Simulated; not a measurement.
# Electron–phonon scattering in TiInPt in the AlB2 type

Wanted: the electron–phonon coupling λ, α²F(ω) and the phonon-limited resistivity of TiInPt in the AlB2 type, on meshes from cheap to dear.

Main program and level: unnamed code; DFT PBE, scalar-relativistic, plane waves, PAW.

The structure was built from a prototype and need not be the compound's stable phase.

### 1. The structure

The structure is hexagonal, space group P-6m2 (No. 187). Conventional cell: a = 4.014 Å, b = 4.014 Å, c = 4.215 Å, α = 90.00°, β = 90.00°, γ = 120.00°. Nearest to Ti lie 6 Pt at 3.13 Å and 6 In at 3.13 Å. Nearest to In lie 3 Pt at 2.32 Å and 6 Ti at 3.13 Å. Pt has 3 In at 2.32 Å and 6 Ti at 3.13 Å nearest. Farther neighbours are not listed.

### 2. Rough relaxation

The start is far from rest, so a relaxation with loose thresholds does the first part.

Contents of input.yaml:

```yaml
crystal:
  lattice:
    - [4.01404, 0.0, 0.0]
    - [-2.00702, 3.47626, 0.0]
    - [0.0, 0.0, 4.21475]
  atoms:
    - { symbol: Ti, position: [0.0, 0.0, 0.0] }
    - { symbol: In, position: [0.33333333, 0.66666667, 0.5] }
    - { symbol: Pt, position: [0.66666667, 0.33333333, 0.5] }
kpoints:
  mp_grid: { grid: [6, 6, 6] }
hamiltonian:
  xc: pbe
scf:
  occupations: { method: gaussian, width: 0.1 }
output:
  forces: true
  stress: true
  eigenvalues: true
relax:
  adjacent_minimum: "off"
  f_tol: 0.05
  max_steps: 80
  cell: { stress_tol: 0.5 }
```

On the command line:

```bash
> dft run input.yaml --threads 4 --pin off --max-ram 10240MiB --backend cpu --events-out ev --progress --plain --runs-dir out
```

Numbers of over 12 decimals in the logs are rounded to 6 here.

Log:

```text
The last accepted step is kept in <dir> (removed where the run ends without a failure and the disk answers)
Engine: dft, aarch64-unknown-linux-gnu
Pseudopotentials: kind: paw
Pseudopotential: Ti, paw, valence charge 12, recommended cutoff 420 eV (normal), Ti.paw
Pseudopotential: In, paw, valence charge 13, recommended cutoff 420 eV (normal), In.paw
Pseudopotential: Pt, paw, valence charge 18, recommended cutoff 420 eV (normal), Pt.paw
Functional definition: PBE
  parameter kappa = 0.804
  parameter beta = 0.066725
  exchange = pbe_x(kappa = kappa, mu = beta*pi^2/3)
  correlation = pbe_c(beta = beta)
Crystal: 3 atoms, lattice volume = 58.812 Å³
Basis set: ecut = 420 eV, 1167 PW (Γ), exchange–correlation on 54×54×60 points (8 copies of the dense FFT grid, shifted against one another)
Bands: 26, of which v1, the nominal top of the filled ones, is band 22 counted from 1 (21 counted from 0)
Symmetry: 12 space group operations
Space group: P-6m2 (ITA 187), of the structure as read, at distance tolerance 3.9e-5 Å
k-points: 28 of 216 (time reversal used)
Non-local potential: Ti, projectors of the file, l = 0: 3, l = 1: 2, l = 2: 3, l = 3: 1
Non-local potential: In, projectors of the file, l = 0: 2, l = 1: 2, l = 2: 2, l = 3: 2
Non-local potential: Pt, projectors of the file, l = 0: 3, l = 1: 2, l = 2: 2, l = 3: 1
PAW form: soft (Blöchl's): semilocal exchange-correlation on the pseudo side does not see the compensation charge
PAW one-centre angular grid: Ti, 590 points (default); XC on 64 Gauss nodes
PAW one-centre angular grid: In, 590 points (default); XC on 64 Gauss nodes
PAW one-centre angular grid: Pt, 590 points (default); XC on 64 Gauss nodes
Initial density: superposition of atomic densities (neutral atoms: chi_scale 0, normalization atom), corrected by the library's trained network
Initial wavefunctions: pseudopotential atomic-orbital guess
Functional: x = pbe(κ = 0.804, μ = 0.219515), c = pbe(β = 0.066725)
SCF iter   1: F=—  HF=-20618.620595 eV  |F-HF|=—  |Δ(HF+E_count)|=         —  Δρ=6.96e-3  dr2=2.32e-2  ethr=1.77e-3  ⟨swp⟩=5.6  Hψ=2725  notcnv=0
preconditioner: auto → Kerker (q_TF=auto, 2.590 Å⁻¹)  [metal: Δε(μ)=0.029 eV  Ē_g=8.704 eV  σ=0.100 eV  W_gap=0.16  n_scr=20 (ndim 8)  ℏωp=25.2 eV  f_vac=0.000  D(μ)=4.80/eV (n_scr^D=58)]
SCF iter   2: F=—  HF=-20618.619843 eV  |F-HF|=—  |Δ(HF+E_count)|=   7.53e-4  Δρ=3.59e-3  dr2=5.75e-3  ethr=5.39e-5  ⟨swp⟩=1.9  Hψ=1073  notcnv=0
SCF iter   3: F=—  HF=-20618.619777 eV  |F-HF|=—  |Δ(HF+E_count)|=   6.59e-5  Δρ=6.32e-4  dr2=1.48e-4  ethr=1.34e-5  ⟨swp⟩=1.8  Hψ=775  notcnv=0
SCF iter   4: F=—  HF=-20618.619826 eV  |F-HF|=—  |Δ(HF+E_count)|=   4.87e-5  Δρ=1.44e-4  dr2=1.48e-5  ethr=3.45e-7  ⟨swp⟩=2.1  Hψ=1009  notcnv=0
SCF iter   5: F=—  HF=-20618.619807 eV  |F-HF|=—  |Δ(HF+E_count)|=   1.86e-5  Δρ=3.45e-5  dr2=1.29e-6  ethr=3.44e-8  ⟨swp⟩=2.1  Hψ=985  notcnv=0
SCF iter   6: F=—  HF=-20618.619807 eV  |F-HF|=—  |Δ(HF+E_count)|=   1.64e-7  Δρ=1.35e-5  dr2=1.82e-7  ethr=3.01e-9  ⟨swp⟩=2.0  Hψ=978  notcnv=0
SCF iter   7: F=-20618.619807 eV  HF=-20618.619807 eV  |F-HF|=6.17e-9  |Δ(HF+E_count)|=   2.33e-8  Δρ=4.12e-6  dr2=1.45e-8  ethr=2.33e-10  ⟨swp⟩=4.4  Hψ=2466  notcnv=0
SCF 1 converged in 7 iterations: F = -20618.619807 eV  dr2 = 1.45e-8
  greatest PAW one-centre occupation: 1.000 electrons in one spin orbital (limit 2), on the Pt atom at site 2 (counted from 0), in its partial waves of l = 0
relax step   1: F+E_penalty+E_count = -20618.61980681 eV  Δ(F+E_penalty+E_count) = +0.000e0 eV  max|allowed force component| = 4.934e-17 eV/Å  Δτ_max = 0.0000 Å  P = +24.374 GPa  Ω = 58.812 Å³  (7 SCF iters, dr2 threshold 1.00e-7 eV, accepted)
Crystal: 3 atoms, lattice volume = 63.321 Å³
Basis set: ecut = 420 eV, 1219 PW (Γ), exchange–correlation on 54×54×60 points (8 copies of the dense FFT grid, shifted against one another)
Initial density: handed on by an earlier stage of this run
Initial wavefunctions: those handed on with the density
iter 1 solved again at ethr=1.32e-4 eV; its pass at ethr=3.10e-3 eV (dr2=5.69e-2 eV) is discarded
SCF iter   1: F=—  HF=-20619.737515 eV  |F-HF|=—  |Δ(HF+E_count)|=         —  Δρ=7.36e-3  dr2=5.71e-2  ethr=1.32e-4  ⟨swp⟩=1.0  Hψ=4169  notcnv=0
preconditioner: auto → Kerker (q_TF=auto, 2.558 Å⁻¹)  [metal: Δε(μ)=0.016 eV  Ē_g=8.388 eV  σ=0.100 eV  W_gap=0.09  n_scr=20 (ndim 8)  ℏωp=24.2 eV  f_vac=0.000  D(μ)=8.09/eV (n_scr^D=132)]
SCF iter   2: F=—  HF=-20619.734341 eV  |F-HF|=—  |Δ(HF+E_count)|=   3.17e-3  Δρ=3.88e-3  dr2=1.48e-2  ethr=1.32e-4  ⟨swp⟩=1.1  Hψ=733  notcnv=0
SCF iter   3: F=—  HF=-20619.733400 eV  |F-HF|=—  |Δ(HF+E_count)|=   9.41e-4  Δρ=6.39e-4  dr2=3.26e-4  ethr=3.44e-5  ⟨swp⟩=1.8  Hψ=805  notcnv=0
SCF iter   4: F=—  HF=-20619.733400 eV  |F-HF|=—  |Δ(HF+E_count)|=   3.49e-7  Δρ=1.60e-4  dr2=1.95e-5  ethr=7.58e-7  ⟨swp⟩=2.0  Hψ=957  notcnv=0
SCF iter   5: F=—  HF=-20619.733353 eV  |F-HF|=—  |Δ(HF+E_count)|=   4.68e-5  Δρ=4.41e-5  dr2=1.38e-6  ethr=4.53e-8  ⟨swp⟩=2.0  Hψ=1104  notcnv=0
SCF iter   6: F=-20619.733353 eV  HF=-20619.733353 eV  |F-HF|=6.99e-8  |Δ(HF+E_count)|=   2.57e-7  Δρ=1.45e-5  dr2=2.31e-7  ethr=6.98e-10  ⟨swp⟩=5.4  Hψ=3138  notcnv=0
SCF 2 converged in 6 iterations: F = -20619.733353 eV  dr2 = 2.31e-7
relax step   2: F+E_penalty+E_count = -20619.73335309 eV  Δ(F+E_penalty+E_count) = -1.114e0 eV  max|allowed force component| = 1.758e-16 eV/Å  Δτ_max = 0.0000 Å  P = +5.875 GPa  Ω = 63.321 Å³  energy of the carried Pulay correction = -2.262e-3 eV  (6 SCF iters, dr2 threshold 3.00e-7 eV, accepted)
Crystal: 3 atoms, lattice volume = 63.027 Å³
Basis set: ecut = 420 eV, 1207 PW (Γ), exchange–correlation on 54×54×60 points (8 copies of the dense FFT grid, shifted against one another)
iter 1 solved again at ethr=9.26e-5 eV; its pass at ethr=3.10e-3 eV (dr2=3.98e-2 eV) is discarded
SCF iter   1: F=—  HF=-20620.288115 eV  |F-HF|=—  |Δ(HF+E_count)|=         —  Δρ=6.65e-3  dr2=3.86e-2  ethr=9.26e-5  ⟨swp⟩=1.2  Hψ=4088  notcnv=0
preconditioner: auto → Kerker (q_TF=auto, 2.560 Å⁻¹)  [metal: Δε(μ)=0.017 eV  Ē_g=8.219 eV  σ=0.100 eV  W_gap=0.09  n_scr=20 (ndim 8)  ℏωp=24.3 eV  f_vac=0.000  D(μ)=6.54/eV (n_scr^D=82)]
SCF iter   2: F=—  HF=-20620.284147 eV  |F-HF|=—  |Δ(HF+E_count)|=   3.97e-3  Δρ=3.36e-3  dr2=9.12e-3  ethr=8.98e-5  ⟨swp⟩=1.1  Hψ=737  notcnv=0
SCF iter   3: F=—  HF=-20620.283279 eV  |F-HF|=—  |Δ(HF+E_count)|=   8.69e-4  Δρ=8.94e-4  dr2=5.39e-4  ethr=2.12e-5  ⟨swp⟩=2.0  Hψ=890  notcnv=0
SCF iter   4: F=—  HF=-20620.283250 eV  |F-HF|=—  |Δ(HF+E_count)|=   2.87e-5  Δρ=2.43e-4  dr2=3.81e-5  ethr=1.25e-6  ⟨swp⟩=2.2  Hψ=1044  notcnv=0
[...]
[... from here on, the SCF cycles and remarks between the steps are left out ...]
relax step   4: F+E_penalty+E_count = -20620.74071912 eV  Δ(F+E_penalty+E_count) = -4.575e-1 eV  max|allowed force component| = 2.035e-16 eV/Å  Δτ_max = 0.0000 Å  P = -1.418 GPa  Ω = 61.584 Å³  energy of the carried Pulay correction = -1.697e-3 eV  (6 SCF iters, dr2 threshold 3.00e-7 eV, accepted)
relax step   5: F+E_penalty+E_count = -20621.11904767 eV  Δ(F+E_penalty+E_count) = -3.783e-1 eV  max|allowed force component| = 1.049e-16 eV/Å  Δτ_max = 0.0000 Å  P = -1.944 GPa  Ω = 59.510 Å³  energy of the carried Pulay correction = -8.018e-4 eV  (6 SCF iters, dr2 threshold 3.00e-7 eV, accepted)
relax step   6: F+E_penalty+E_count = -20621.42336093 eV  Δ(F+E_penalty+E_count) = -3.043e-1 eV  max|allowed force component| = 1.126e-16 eV/Å  Δτ_max = 0.0000 Å  P = -1.105 GPa  Ω = 57.053 Å³  energy of the carried Pulay correction = +3.274e-4 eV  (7 SCF iters, dr2 threshold 3.00e-7 eV, accepted)
relax step   7: F+E_penalty+E_count = -20621.64684299 eV  Δ(F+E_penalty+E_count) = -2.235e-1 eV  max|allowed force component| = 4.954e-17 eV/Å  Δτ_max = 0.0000 Å  P = +0.388 GPa  Ω = 54.551 Å³  energy of the carried Pulay correction = +1.536e-3 eV  (8 SCF iters, dr2 threshold 3.00e-7 eV, accepted)
relax step   8: F+E_penalty+E_count = -20621.80070616 eV  Δ(F+E_penalty+E_count) = -1.539e-1 eV  max|allowed force component| = 1.851e-16 eV/Å  Δτ_max = 0.0000 Å  P = +2.604 GPa  Ω = 52.241 Å³  energy of the carried Pulay correction = +2.695e-3 eV  (7 SCF iters, dr2 threshold 3.00e-7 eV, accepted)
relax step   9: F+E_penalty+E_count = -20621.80844668 eV  Δ(F+E_penalty+E_count) = -7.741e-3 eV  max|allowed force component| = 1.133e-16 eV/Å  Δτ_max = 0.0000 Å  P = +1.083 GPa  Ω = 52.407 Å³  energy of the carried Pulay correction = +2.560e-3 eV  (6 SCF iters, dr2 threshold 3.00e-7 eV, accepted)
relax step  10: F+E_penalty+E_count = -20621.81451040 eV  Δ(F+E_penalty+E_count) = -6.064e-3 eV  max|allowed force component| = 1.288e-16 eV/Å  Δτ_max = 0.0000 Å  P = -0.109 GPa  Ω = 52.930 Å³  energy of the carried Pulay correction = +2.286e-3 eV  (6 SCF iters, dr2 threshold 3.00e-7 eV, accepted)
relax step  11: F+E_penalty+E_count = -20621.84003510 eV  Δ(F+E_penalty+E_count) = -2.552e-2 eV  max|allowed force component| = 1.280e-16 eV/Å  Δτ_max = 0.0000 Å  P = +0.816 GPa  Ω = 52.930 Å³  stress off target by 1.22e0 GPa  SCF on the basis re-selected at this cell (its energy is not comparable with the rows above)  (6 SCF iters)
relax step  12: F+E_penalty+E_count = -20621.84123100 eV  Δ(F+E_penalty+E_count) = -1.196e-3 eV  max|allowed force component| = 3.446e-16 eV/Å  Δτ_max = 0.0000 Å  P = -0.008 GPa  Ω = 53.205 Å³  energy of the carried Pulay correction = -1.138e-4 eV  (6 SCF iters, dr2 threshold 3.00e-7 eV, accepted)
iter 1 solved again at ethr=2.05e-8 eV; its pass at ethr=3.10e-3 eV (dr2=8.82e-6 eV) is discarded
SCF iter   1: F=—  HF=-20621.841347 eV  |F-HF|=—  |Δ(HF+E_count)|=         —  Δρ=8.88e-5  dr2=9.94e-8  ethr=2.05e-8  ⟨swp⟩=4.1  Hψ=4852  notcnv=0
preconditioner: auto → none  [metal: Δε(μ)=0.051 eV  Ē_g=9.055 eV  σ=0.100 eV  W_gap=0.26  n_scr=8 (ndim 8)  ℏωp=26.5 eV  f_vac=0.000  D(μ)=3.78/eV (n_scr^D=44)]
SCF iter   2: F=—  HF=-20621.841341 eV  |F-HF|=—  |Δ(HF+E_count)|=   6.15e-6  Δρ=4.44e-5  dr2=2.43e-8  ethr=2.31e-10  ⟨swp⟩=1.9  Hψ=991  notcnv=0
iter 3 did not close the SCF: its close was put off for the readings that it lacked (scf_convergence_deferred on its scf_iter line)
SCF iter   3: F=-20621.841344 eV  HF=-20621.841344 eV  |F-HF|=3.65e-9  |Δ(HF+E_count)|=   3.26e-6  Δρ=2.52e-6  dr2=2.09e-9  ethr=5.65e-11  ⟨swp⟩=2.1  Hψ=957  notcnv=0
iter 4 did not close the SCF: its close was put off for the readings that it lacked (scf_convergence_deferred on its scf_iter line)
SCF iter   4: F=-20621.841344 eV  HF=-20621.841344 eV  |F-HF|=1.02e-10  |Δ(HF+E_count)|=   4.90e-9  Δρ=3.69e-7  dr2=2.11e-11  ethr=4.87e-12  ⟨swp⟩=2.0  Hψ=1083  notcnv=0
iter 5 did not close the SCF: its close was put off for the readings that it lacked (scf_convergence_deferred on its scf_iter line)
SCF iter   5: F=-20621.841344 eV  HF=-20621.841344 eV  |F-HF|=3.64e-12  |Δ(HF+E_count)|=  1.06e-10  Δρ=8.64e-8  dr2=1.78e-12  ethr=1.00e-12  ⟨swp⟩=1.0  Hψ=728  notcnv=0
iter 6 did not close the SCF: its close was put off for the readings that it lacked (scf_convergence_deferred on its scf_iter line)
SCF iter   6: F=-20621.841344 eV  HF=-20621.841344 eV  |F-HF|=0.00e0  |Δ(HF+E_count)|=  3.64e-12  Δρ=1.65e-8  dr2=1.22e-13  ethr=1.00e-12  ⟨swp⟩=1.0  Hψ=728  notcnv=0
SCF iter   7: F=-20621.841344 eV  HF=-20621.841344 eV  |F-HF|=7.28e-12  |Δ(HF+E_count)|=  7.28e-12  Δρ=5.35e-9  dr2=6.57e-15  ethr=1.00e-12  ⟨swp⟩=1.0  Hψ=1568  notcnv=0
SCF 13 converged in 7 iterations: F = -20621.841344 eV  dr2 = 6.57e-15
relax step  13: F+E_penalty+E_count = -20621.84134439 eV  Δ(F+E_penalty+E_count) = -1.134e-4 eV  max|allowed force component| = 3.516e-16 eV/Å  Δτ_max = 0.0000 Å  P = -0.010 GPa  Ω = 53.205 Å³  stress off target by 3.85e-2 GPa  SCF on the basis re-selected at this cell (its energy is not comparable with the rows above)  (7 SCF iters)
basis re-selected at this cell: Δ(F+E_penalty+E_count) = -1.134e-4 eV, ΔP = -0.002 GPa vs the last step (what re-selecting the basis moved, of the pressure what is left beyond the Pulay correction that the steps carried, after the strain that the cell walked since its last selection, with what the two solves' SCF thresholds leave and, on support functions, any second-order correction that the steps lacked; it is no m [...]
SCF converged after 7 iterations
Free energy (F): -20621.841344 eV
Harris-Foulkes:  -20621.841344 eV  (|F-HF|=7.28e-12)
Internal energy: -20621.822467 eV  (E = F + TS)
E sigma→0 (E₀):  -20621.831906 eV
Entropy (-TS):   -0.018878 eV (-6.293 meV/atom)
Fermi energy:    16.368917 eV
--- Per-component energies (eV) ---
  E_band       = -330.149558
  E_kinetic    = 1153.638752
  E_local      = -3509.358381  (includes V_loc(G=0)·N_el)
  E_nonlocal   = 573.746563
  E_hartree    = 1370.173492
  E_xc         = -576.233665
  E_vxc        = -526.409604  (∫ρ·V_xc dr)
  E_paw        = -14655.898180  (= ΣΔE_a)
  E_vpaw       = -762.114212  (= ΣTr[D̂ρ^β])
  E_aug_tail   = 0.000344  (compensation charges beyond the density's cutoff)
  E_ewald      = -4977.891391
  E_smearing   = -0.018878  (= −TS)
  E_closure    = -0.000000  (closes the sum)
  Σ components = -20621.841344   (vs F -20621.841344, Δ=0.00e0)
--- Forces (eV/Å), atoms counted from 1 ---
  atom   1  Ti    -0.00000000     0.00000000    -0.00000000
  atom   2  In    -0.00000000    -0.00000000    -0.00000000
  atom   3  Pt     0.00000000     0.00000000     0.00000000
  max |Σ_I F_I| component: 2.78e-16 eV/Å
--- Stress (GPa, compression-positive) ---
        0.004630       0.000000       0.000000
        0.000000       0.004630       0.000000
        0.000000       0.000000      -0.038523
  P = ⅓ Tr σ = -0.0098 GPa (-0.098 kbar)
--- Band table (eV; the first three rows and the last of 28) ---
  k-point 0: bands = [... 18 lower, 14.3132, 15.1208, 15.1208, 15.3961, 18.3126, 18.3126, 18.3484, 20.5052]
  k-point 1: bands = [... 18 lower, 13.4393, 15.9245, 15.9245, 15.9624, 17.7820, 17.7820, 18.5493, 21.3318]
  k-point 2: bands = [... 18 lower, 13.1593, 16.6314, 16.8320, 16.8320, 17.3033, 17.3033, 19.0557, 19.9091]
  k-point 27: bands = [... 18 lower, 13.7209, 14.9790, 16.0576, 16.1238, 16.5527, 18.3969, 18.4387, 18.7338]
--- Relaxed structure (11 steps of the walk, 11 accepted, 2 SCFs on fresh bases) ---
  F+E_penalty+E_count = -20621.84134439 eV   max|allowed force component| = 3.516e-16 eV/Å   (the final SCF, on the basis selected at the relaxed cell)
  cell:  # Å, volume = 53.2051 Å³
    - [4.619498, 0.0, 0.0]
    - [-2.309749, 4.000603, 0.0]
    - [0.0, 0.0, 2.878945]
  atoms:
    - { symbol: Ti, position: [0, 0, 0.0] }
    - { symbol: In, position: [0.333333, 0.666667, 0.5] }
    - { symbol: Pt, position: [0.666667, 0.333333, 0.5] }
```

Wall time 21 s (4 threads of Arm Neoverse V1, shared host); peak memory 0.42 GiB.

Relaxation path:

| step | energy less that of the first step (eV) | largest force component (eV/Å) | pressure (GPa) | volume (Å³) |
| --- | --- | --- | --- | --- |
| 1 | 0.0000 | 0.0000 | 24.37 | 58.81 |
| 2 | -1.1135 | 0.0000 | 5.87 | 63.32 |
| 3 | -1.6634 | 0.0000 | 0.91 | 63.03 |
| 4 | -2.1209 | 0.0000 | -1.42 | 61.58 |
| 5 | -2.4992 | 0.0000 | -1.94 | 59.51 |
| 6 | -2.8036 | 0.0000 | -1.11 | 57.05 |
| 7 | -3.0270 | 0.0000 | 0.39 | 54.55 |
| 8 | -3.1809 | 0.0000 | 2.60 | 52.24 |
| 9 | -3.1886 | 0.0000 | 1.08 | 52.41 |
| 10 | -3.1947 | 0.0000 | -0.11 | 52.93 |
| 11* | -3.2202 | 0.0000 | 0.82 | 52.93 |
| 12 | -3.2214 | 0.0000 | -0.01 | 53.21 |
| 13* | -3.2215 | 0.0000 | -0.01 | 53.21 |

Relaxation steps marked * repeat the geometry before them on a plane-wave basis chosen anew for their cell, so energy and pressure can jump there.

Forces are held to the 12 operations that the run works with; a distortion that breaks them can't arise in this run.

| cell as run | before | after | change |
| --- | --- | --- | --- |
| a (Å) | 4.014 | 4.619 | +15.1 % |
| b (Å) | 4.014 | 4.619 | +15.1 % |
| c (Å) | 4.215 | 2.879 | -31.7 % |
| volume (Å³/atom) | 19.60 | 17.74 | -9.5 % |

Final coordinates:

```cif
data_structure
_symmetry_space_group_name_H-M 'P 1'
_symmetry_Int_Tables_number 1
_cell_length_a 4.6195
_cell_length_b 4.6195
_cell_length_c 2.8789
_cell_angle_alpha 90.000
_cell_angle_beta 90.000
_cell_angle_gamma 120.000
_cell_volume 53.21
loop_
_atom_site_label
_atom_site_type_symbol
_atom_site_fract_x
_atom_site_fract_y
_atom_site_fract_z
_atom_site_occupancy
Ti1 Ti 0.00000 0.00000 0.00000 1
In2 In 0.33333 0.66667 0.50000 1
Pt3 Pt 0.66667 0.33333 0.50000 1
```

This step gave:

```yaml
pressure: -0.009755 GPa
volume_per_atom: 17.74 Å³
metallic_on_mesh: yes
gap_on_the_k_mesh: 0 eV
```

The largest force is now zero by symmetry and the largest stress component 0.039 GPa.

### 3. Relaxation

The structure is brought to rest under this functional.

input.yaml, the sections that differ from step 2:

```yaml
crystal:
  lattice:
    - [4.6194981441, 0.0, 0.0]
    - [-2.309749072, 4.0006027455, 0.0]
    - [0.0, 0.0, 2.8789447025]
  atoms:
    - { symbol: Ti, position: [0.0, 0.0, 0.0] }
    - { symbol: In, position: [0.3333333333, 0.6666666667, 0.5] }
    - { symbol: Pt, position: [0.6666666667, 0.3333333333, 0.5] }
kpoints:
  mp_grid: { grid: [9, 9, 10] }
relax:
  adjacent_minimum: "off"
  f_tol: 0.005
  max_steps: 80
  cell: { stress_tol: 0.05 }
# hamiltonian, scf, output: as in step 2
```

Log:

```text
[the first part of the log is left out]
  E_vxc        = -526.499811  (∫ρ·V_xc dr)
  E_paw        = -14655.871398  (= ΣΔE_a)
  E_vpaw       = -762.087748  (= ΣTr[D̂ρ^β])
  E_aug_tail   = 0.000344  (compensation charges beyond the density's cutoff)
  E_ewald      = -4980.963309
  E_smearing   = -0.008243  (= −TS)
  E_closure    = 0.000000  (closes the sum)
  Σ components = -20621.897761   (vs F -20621.897761, Δ=0.00e0)
[...]
--- Stress (GPa, compression-positive) ---
       -0.000364      -0.000000       0.000000
        0.000000      -0.000364       0.000000
        0.000000       0.000000      -0.001402
  P = ⅓ Tr σ = -0.0007 GPa (-0.007 kbar)
--- Band table (eV; the first three rows and the last of 72) ---
[...]
--- Relaxed structure (3 steps of the walk, 2 accepted, 1 SCFs on fresh bases) ---
[...]
cell:  # Å, volume = 53.1062 Å³
    - [4.616226, -2.8846998351641155e-11, 0.0]
    - [-2.308113, 3.997769, 0.0]
    - [0.0, 0.0, 2.877668]
  atoms:
    - { symbol: Ti, position: [0, 0, 0.0] }
    - { symbol: In, position: [0.333333, 0.666667, 0.500000] }
    - { symbol: Pt, position: [0.666667, 0.333333, 0.500000] }
```

Run time: 14 s. Hardware: 4 threads; peak memory 0.48 GiB; 51 s of CPU time.

Little changed from the start: no atom moved by 0.005 Å and no cell edge by 0.1 %.

This step gave:

```
pressure        : -7.10e-4 GPa
volume per atom : 17.70 Å³
```

The largest force is now zero by symmetry and the largest stress component 0.0014 GPa.

(Continued in part 2 of 3.)

[Logs are printed without paths, hosts, clocks, repeated set-up lines and the standing remarks that a program may print on its own settings, such as how far it seeks lower states.]

[Hosts, paths, dates, database ids (printed as entryN), source tags and the programs' standing remarks are cut or masked in the printed files.]
